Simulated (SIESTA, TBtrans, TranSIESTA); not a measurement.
**Transport through Si chain with one bond drawn out by 0.3 Å, first of a series**

How does the conductance change along a series of junctions, the first being Si chain with one bond drawn out by 0.3 Å? The current runs along the third cell vector; the first and last atoms are layers of the leads.

Calculated with SIESTA 5.4.2, TranSIESTA 5.4.2 and TBtrans 5.4.2; PBE, numerical atomic orbitals (SZP), PseudoDojo norm-conserving files converted to PSML; Green functions with half-infinite leads, in the first sound run; inputs show where later runs differ.

### 1. The starting structure

The cell holds 12 atoms: 12 Si. Its edges and angles: a = 9.000 Å, b = 9.000 Å, c = 26.700 Å, α = 90.0°, β = 90.0°, γ = 90.0°. Regions: left electrode layer, 4 atoms (4 Si); scattering region, 4 atoms (4 Si); right electrode layer, 4 atoms (4 Si). Vacuum lies along a and b. The structure's axis is c.

Coordinates:

```
Si
1.0
     9.00000    0.00000    0.00000
     0.00000    9.00000    0.00000
     0.00000    0.00000   26.70000
Si
12
Direct
  0.50000 0.50000 0.04120
  0.50000 0.50000 0.12360
  0.50000 0.50000 0.20599
  0.50000 0.50000 0.28839
  0.50000 0.50000 0.37079
  0.50000 0.50000 0.45318
  0.50000 0.50000 0.54682
  0.50000 0.50000 0.62921
  0.50000 0.50000 0.71161
  0.50000 0.50000 0.79401
  0.50000 0.50000 0.87640
  0.50000 0.50000 0.95880
```

### 2. Bulk run of the lead

First the electrode alone: a periodic run of one principal layer, saved for the self-energies. Its Fermi level is the reference for all that follows.

ELEC.fdf reads:

```
SystemLabel ELEC
NumberOfAtoms 4
NumberOfSpecies 1
%block ChemicalSpeciesLabel
  1 14 Si
%endblock ChemicalSpeciesLabel
LatticeConstant 1.0 Ang
%block LatticeVectors
  9.000000 0.000000 0.000000
  0.000000 9.000000 0.000000
  0.000000 0.000000 8.800000
%endblock LatticeVectors
AtomicCoordinatesFormat Ang
%block AtomicCoordinatesAndAtomicSpecies
  4.500000 4.500000 1.100000 1
  4.500000 4.500000 3.300000 1
  4.500000 4.500000 5.500000 1
  4.500000 4.500000 7.700000 1
%endblock AtomicCoordinatesAndAtomicSpecies
XC.Functional GGA
XC.Authors PBE
PAO.BasisSize SZP
PAO.EnergyShift 0.01 Ry
PAO.SplitNorm 0.15
Mesh.Cutoff 250 Ry
ElectronicTemperature 300 K
Spin non-polarized
MaxSCFIterations 200
SCF.MustConverge true
SCF.DM.Tolerance 0.0001
SCF.H.Tolerance 0.001 eV
SCF.Mixer.Method Pulay
SCF.Mixer.Weight 0.1
SCF.Mixer.History 10
WriteMullikenPop 1
%block kgrid.MonkhorstPack
  1 0 0 0.0
  0 1 0 0.0
  0 0 36 0.0
%endblock kgrid.MonkhorstPack
Diag.ParallelOverK true
TS.HS.Save true
TS.DE.Save true
```

Run with:

```bash
$ OMP_NUM_THREADS=1 mpirun -n 2 siesta ELEC.fdf > s0.lead.out
```

Output:

```text
[set-up: chosen lines alone; mixer, timer, moment and ruler lines and repeats of a warning are left out throughout]
                           *  WELCOME TO SIESTA  *
reinit: Reading from file ELEC.fdf
reinit: System Label: ELEC
%block PAO.Basis                 # Define Basis set
# WARNING: This information might be incomplete!
Si                    2                    # Species label, number of l-shells
 n=3   0   1                         # n, l, Nzeta
   5.392
   1.000
 n=3   1   1 P   1                   # n, l, Nzeta, Polarization, NzetaPol
   6.844
   1.000
%endblock PAO.Basis
siesta: System type = chain
initatomlists: Number of atoms, orbitals, and projectors:      4    36    72
redata: Spin configuration                          = none
redata: Mesh Cutoff                                 =   250.0000 Ry
redata: Max. number of SCF Iter                     =      200
Total number of electrons:    16.000000
siesta: k-grid: Number of k-points = 19
Attempting to read DM from file... Failed...
InitMesh: MESH = 90 x 90 x 90 = 729000
InitMesh: Mesh cutoff (required, used) =   250.000   276.377 Ry
[...]
iscf     Eharris(eV)        E_KS(eV)     FreeEng(eV)     dDmax    Ef(eV) dHmax(eV)
   scf:    1     -448.979943     -449.636191     -449.642795  0.772696 -4.595237  1.006901
   scf:    2     -449.642660     -449.639441     -449.646229  0.003331 -4.673488  0.897200
   scf:    3     -449.669298     -449.655805     -449.662470  0.038800 -5.331281  0.030771
   scf:    4     -449.625974     -449.642274     -449.649825  0.027965 -4.934731  0.624378
   scf:    5     -449.667448     -449.655983     -449.662670  0.026924 -5.333526  0.005633
mix: Pulay -- inversion failed, > SVD [rank/size] 2 / 4
   scf:    6     -449.655968     -449.655975     -449.662670  0.000170 -5.330113  0.000170
   scf:    7     -449.655975     -449.655975     -449.662670  0.000005 -5.330020  0.000027
SCF Convergence by DM+H criterion
max |DM_out - DM_in|         :     0.0000051084
max |H_out - H_in|      (eV) :     0.0000272590
SCF cycle converged after 7 iterations
[...]
siesta: E_KS(eV) =             -449.6560
[...]
Max    0.000821    constrained
[...]
siesta: Final energy (eV):
siesta:  Band Struct. =    -150.376570
siesta:       Kinetic =     146.761230
siesta:       Hartree =     314.940720
siesta:         Edftu =       0.000000
siesta:       Eso     =       0.000000
siesta:    Ext. field =       0.000000
siesta:         Exch. =    -138.561216
siesta:         Corr. =     -17.731321
siesta:     Bulk bias =       0.000000
siesta:   Exch.-corr. =    -156.292537
siesta:  Ion-electron =    -767.038376
siesta:       Ion-ion =      11.972988
siesta:       Ekinion =       0.000000
siesta: D3 dispersion =       0.000000
siesta:         Total =    -449.655975
siesta:         Fermi =      -5.330020
[...]
WARNING: BASIS_ENTHALPY and BASIS_HARRIS_ENTHALPY files are deprecated. They will be removed in future releases.
[...]
Mulliken Atomic Populations:
Atom #   charge [q] valence [e]  Species
     1     0.000000    4.000000  Si
     2    -0.000000    4.000000  Si
     3     0.000000    4.000000  Si
     4    -0.000000    4.000000  Si
--------------------
 Total     0.000000
[...]
Job completed
Job completed
```

Wall time 3.8 s (2 MPI ranks of Arm Neoverse V2, shared host); peak memory 0.42 GiB.

Numbers from this step:

```yaml
free_energy: -449.6627 eV
fermi_energy: -5.330 eV
orbitals: 36
largest_coupling_past_the_next_principal_layer: 0 eV
```

SIESTA lists orbital radii in bohr. The longest on the lead's atoms, 6.84 bohr, is 3.62 Å, so two such orbitals overlap up to 7.24 Å; the nearest atoms of layers two apart are 11.00 Å apart. The projectors of the pseudopotentials let the Hamiltonian reach a little farther than the overlap.

The open system couples each principal layer to its neighbours alone. The stored Hamiltonian has no element past the next layer.

### 3. The junction at zero bias, case stretch 0.3 Å

This step: PBE, numerical atomic orbitals (SZP), PseudoDojo norm-conserving files converted to PSML; open system by non-equilibrium Green functions (TranSIESTA 5.4.2).

Now the junction itself. A periodic cycle gives a start, then the density is found from Green functions with open boundaries, summed on a complex contour that starts below the deepest valence shell.

DEV.fdf reads:

```
SystemLabel DEV
NumberOfAtoms 12
NumberOfSpecies 1
%block ChemicalSpeciesLabel
  1 14 Si
%endblock ChemicalSpeciesLabel
LatticeConstant 1.0 Ang
%block LatticeVectors
  9.000000 0.000000 0.000000
  0.000000 9.000000 0.000000
  0.000000 0.000000 26.700000
%endblock LatticeVectors
AtomicCoordinatesFormat Ang
%block AtomicCoordinatesAndAtomicSpecies
  4.500000 4.500000 1.100000 1
  4.500000 4.500000 3.300000 1
  4.500000 4.500000 5.500000 1
  4.500000 4.500000 7.700000 1
  4.500000 4.500000 9.900000 1
  4.500000 4.500000 12.100000 1
  4.500000 4.500000 14.600000 1
  4.500000 4.500000 16.800000 1
  4.500000 4.500000 19.000000 1
  4.500000 4.500000 21.200000 1
  4.500000 4.500000 23.400000 1
  4.500000 4.500000 25.600000 1
%endblock AtomicCoordinatesAndAtomicSpecies
XC.Functional GGA
XC.Authors PBE
PAO.BasisSize SZP
PAO.EnergyShift 0.01 Ry
PAO.SplitNorm 0.15
Mesh.Cutoff 250 Ry
ElectronicTemperature 300 K
Spin non-polarized
MaxSCFIterations 200
SCF.MustConverge true
SCF.DM.Tolerance 0.002
SCF.H.Tolerance 0.03 eV
TS.SCF.DM.Tolerance 0.0001
TS.SCF.H.Tolerance 2.205e-04 Ry
SCF.Mixer.Method Pulay
SCF.Mixer.Weight 0.1
SCF.Mixer.History 10
WriteMullikenPop 1
%block kgrid.MonkhorstPack
  1 0 0 0.0
  0 1 0 0.0
  0 0 6 0.0
%endblock kgrid.MonkhorstPack
%block TS.Elecs
  Left
  Right
%endblock TS.Elecs
%block TS.Elec.Left
  HS ELEC.TSHS
  DM-init bulk
  chemical-potential Left
  semi-inf-direction -A3
  electrode-position 1
  bulk true
  Eta 0.0001 eV
  Out-of-core true
  tbt.Out-of-core false
%endblock TS.Elec.Left
%block TS.Elec.Right
  HS ELEC.TSHS
  DM-init bulk
  chemical-potential Right
  semi-inf-direction +A3
  electrode-position end -1
  bulk true
  Eta 0.0001 eV
  Out-of-core true
  tbt.Out-of-core false
%endblock TS.Elec.Right
%block TS.ChemPots
  Left
  Right
%endblock TS.ChemPots
%block TS.ChemPot.Left
  mu V/2
  contour.eq
    begin
      C-Left
      T-Left
    end
%endblock TS.ChemPot.Left
%block TS.Contour.C-Left
  part circle
  from -30.0 eV + V/2 to -10 kT + V/2
  points 25
  method g-legendre
%endblock TS.Contour.C-Left
%block TS.Contour.T-Left
  part tail
  from prev to inf
  points 10
  method g-fermi
%endblock TS.Contour.T-Left
%block TS.ChemPot.Right
  mu -V/2
  contour.eq
    begin
      C-Right
      T-Right
    end
%endblock TS.ChemPot.Right
%block TS.Contour.C-Right
  part circle
  from -30.0 eV - V/2 to -10 kT - V/2
  points 25
  method g-legendre
%endblock TS.Contour.C-Right
%block TS.Contour.T-Right
  part tail
  from prev to inf
  points 10
  method g-fermi
%endblock TS.Contour.T-Right
TS.Elecs.Neglect.Principal true
TS.Contours.Eq.Pole 2.5 eV
%block TS.Contours.nEq
  neq
%endblock TS.Contours.nEq
%block TS.Contour.nEq.neq
  part line
  from -|V|/2 - 5 kT to |V|/2 + 5 kT
  delta 0.02 eV
  method mid-rule
%endblock TS.Contour.nEq.neq
SaveElectrostaticPotential true
DM.UseSaveDM true
SolutionMethod transiesta
TS.Voltage 0 eV
TS.SCF.dQ.Converge false
TS.Contours.nEq.Eta 0.005 eV
```

Run with:

```bash
$ OMP_NUM_THREADS=1 mpirun -n 2 siesta DEV.fdf > s0.scf0.out
```

Output:

```text
[set-up: chosen lines alone; mixer, timer, moment and ruler lines and repeats of a warning are left out throughout]
                           *  WELCOME TO SIESTA  *
reinit: Reading from file DEV.fdf
reinit: System Label: DEV
# WARNING: This information might be incomplete!
siesta: System type = chain
initatomlists: Number of atoms, orbitals, and projectors:     12   108   216
redata: Spin configuration                          = none
redata: Mesh Cutoff                                 =   250.0000 Ry
redata: Max. number of SCF Iter                     =      200
Total number of electrons:    48.000000
siesta: k-grid: Number of k-points = 4
ts: Voltage                                         =    0.0000 Volts
ts: Electronic temperature                          =  300.000000 K
ts: Solution method                                 =    BTD
ts:           >> Electrodes <<
ts: >> Left
ts:   Semi-infinite direction for electrode         = negative wrt. E3
ts:   Chemical shift                                =    0.000000 eV
ts:   Electronic temperature                        =  300.000000 K
ts:   Bulk H, S in electrode region                 =    T
ts: >> Right
ts:   Semi-infinite direction for electrode         = positive wrt. E3
ts:   Chemical shift                                =    0.000000 eV
ts:   Electronic temperature                        =  300.000000 K
ts:   Bulk H, S in electrode region                 =    T
ts:            >> Residual contour <<
ts:    Number of poles                              =   16
ts:          >> Equilibrium contour <<
 Left principal cell is perfect!
 Right principal cell is perfect!
Attempting to read DM, EDM from TSDE file... Failed...
Attempting to read DM from file... Failed...
transiesta: Initialization run using siesta
InitMesh: MESH = 90 x 90 x 256 = 2073600
InitMesh: Mesh cutoff (required, used) =   250.000   254.074 Ry
[...]
iscf     Eharris(eV)        E_KS(eV)     FreeEng(eV)     dDmax    Ef(eV) dHmax(eV)
   scf:    1    -1347.216701    -1348.645650    -1348.673562  0.788495 -4.536047  2.888197
   scf:    2    -1348.529520    -1348.790919    -1348.817866  0.051616 -4.673591  1.199415
   scf:    3    -1348.622352    -1348.870254    -1348.898255  0.020673 -4.684053  2.248943
   scf:    4    -1348.925539    -1348.902287    -1348.930435  0.013551 -4.788737  2.016451
   scf:    5    -1349.016679    -1348.983953    -1349.009875  0.032942 -5.144179  0.718508
   scf:    6    -1349.009641    -1349.003188    -1349.028180  0.022539 -5.380408  0.055181
   scf:    7    -1349.004877    -1349.004269    -1349.029274  0.001304 -5.388450  0.030186
   scf:    8    -1349.004668    -1349.004559    -1349.029683  0.002070 -5.381282  0.017111
   scf:    9    -1349.004739    -1349.004691    -1349.029831  0.001028 -5.388891  0.004318
SCF Convergence by DM+H criterion
max |DM_out - DM_in|         :     0.0010279109
max |H_out - H_in|      (eV) :     0.0043183085
SCF cycle converged after 9 iterations
[...]
*  WELCOME TO TRANSIESTA  *
[...]
transiesta: Initializing bulk DM in electrodes.
[...]
transiesta: Charge distribution, target =     48.00000
Total charge                  [Q]  :     47.98142
Device                        [D]  :     14.81068
Left                          [E1] :    14.79463
Left                 / device [C1] :     1.18805
Right                         [E2] :    14.79463
Right                / device [C2] :     1.18805
Other                         [O]  :      1.20537
Excess charge                [dQ]  : -1.85820E-02
ts-q:         D        E1        C1        E2        C2         dQ
ts-q:    14.816    14.795     1.194    14.795     1.194 -0.491E-03
[...]
iscf     Eharris(eV)        E_KS(eV)     FreeEng(eV)     dDmax    Ef(eV) dHmax(eV)
ts-scf:    1    -1763.339761    -1763.055191    -1763.055191  0.012161 -5.388891  0.063486
ts-q:    14.800    14.795     1.193    14.795     1.193 -0.192E-01
ts-scf:    2    -1762.812545    -1762.935240    -1762.935240  0.001249 -5.388891  0.081348
ts-q:    14.811    14.795     1.193    14.795     1.193 -0.838E-02
ts-scf:    3    -1763.062671    -1762.998561    -1762.998561  0.001012 -5.388891  0.034428
ts-q:    14.811    14.795     1.191    14.795     1.191 -0.117E-01
ts-scf:    4    -1762.938331    -1762.968617    -1762.968617  0.000827 -5.388891  0.028926
ts-q:    14.816    14.795     1.189    14.795     1.189 -0.114E-01
ts-scf:    5    -1762.946930    -1762.957768    -1762.957768  0.001678 -5.388891  0.006003
ts-q:    14.815    14.795     1.189    14.795     1.189 -0.114E-01
ts-scf:    6    -1762.965856    -1762.961815    -1762.961815  0.000354 -5.388891  0.001515
ts-q:    14.815    14.795     1.190    14.795     1.190 -0.109E-01
ts-scf:    7    -1762.968989    -1762.965381    -1762.965381  0.000062 -5.388891  0.001435
SCF Convergence by DM+H criterion
max |DM_out - DM_in|         :     0.0000623833
max |H_out - H_in|      (eV) :     0.0014347148
     Q(TS) - Q(dev)          :    -0.0109427487
SCF cycle converged after 7 iterations
[...]
siesta: E_KS(eV) =            -1348.9489
[...]
Max    1.573924    constrained
[...]
Max    1.573924    constrained
[...]
transiesta: Charge distribution, target =     48.00000
Total charge                  [Q]  :     47.98906
Device                        [D]  :     14.81533
Left                          [E1] :    14.79463
Left                 / device [C1] :     1.18955
Right                         [E2] :    14.79463
Right                / device [C2] :     1.18955
Other                         [O]  :      1.20537
Excess charge                [dQ]  : -1.09427E-02
[...]
siesta: Final energy (eV):
siesta:  Band Struct. =    -451.716794
siesta:       Kinetic =     439.448204
siesta:       Hartree =     931.993603
siesta:         Edftu =       0.000000
siesta:       Eso     =       0.000000
siesta:    Ext. field =       0.000000
siesta:         Exch. =    -415.065486
siesta:         Corr. =     -53.008282
siesta:     Bulk bias =       0.000000
siesta:   Exch.-corr. =    -468.073768
siesta:  Ion-electron =   -2276.289010
siesta:       Ion-ion =      23.972028
siesta:       Ekinion =       0.000000
siesta: D3 dispersion =       0.000000
siesta:         Total =   -1348.948944
ts:         E-dN  =       0.000000
ts:     Band Stru =    -161.172944
ts:       Kinetic =     154.871120
ts:      Ion-elec =   -2405.728364
ts:         Total =   -1762.965381
siesta:         Fermi =      -5.388891
siesta: Atomic forces (eV/Ang):
siesta:      1    0.000000   -0.000000    0.001204
siesta:      2   -0.000000    0.000000    0.006653
siesta:      3    0.000000   -0.000000   -0.020280
siesta:      4   -0.000000    0.000000   -0.108320
siesta:      5    0.000000    0.000000    0.059772
siesta:      6    0.000000    0.000000    1.573924
siesta:      7   -0.000000   -0.000000   -1.573914
siesta:      8   -0.000000   -0.000000   -0.059774
siesta:      9    0.000000   -0.000000    0.108320
siesta:     10   -0.000000   -0.000000    0.020276
siesta:     11    0.000000    0.000000   -0.006656
siesta:     12   -0.000000    0.000000   -0.001206
siesta: ----------------------------------------
siesta:    Tot    0.000000    0.000000    0.000000
[...]
WARNING: BASIS_ENTHALPY and BASIS_HARRIS_ENTHALPY files are deprecated. They will be removed in future releases.
[...]
Mulliken Atomic Populations:
Atom #   charge [q] valence [e]  Species
     1     0.000000    4.000000  Si
     2    -0.000001    4.000001  Si
     3     0.000905    3.999095  Si
     4     0.007006    3.992994  Si
     5    -0.011337    4.011337  Si
     6     0.008897    3.991103  Si
     7     0.008897    3.991103  Si
     8    -0.011335    4.011335  Si
     9     0.007006    3.992994  Si
    10     0.000905    3.999095  Si
    11    -0.000001    4.000001  Si
    12    -0.000000    4.000000  Si
--------------------
 Total     0.010943
[...]
dhscf: Vacuum level (max, mean) =    0.030835   -0.008347 eV
[...]
Job completed
Job completed
```

Wall time 16 s (2 MPI ranks); peak memory 0.63 GiB.

Numbers from this step:

```
orbitals                         : 108
excess charge of the open region : -0.0109 e
```

The open region is not held to a fixed charge; it ends 0.011 electron under neutrality, which is small. The largest force on an atom between the electrode layers and over 3 Å from them is 1.6 eV/Å, so this geometry lies well off its minimum at this level.

(Part 1 of 3 ends here.)

[Logs are printed without paths, hosts, clocks, repeated set-up lines and the standing remarks that a program may print on its own settings, such as how far it seeks lower states.]

[Hosts, paths, dates, database ids (printed as entryN), source tags and the programs' standing remarks are cut or masked in the printed files.]

[The hand estimate by Mott's formula is printed only where it lies within 25 % of the full integral.]
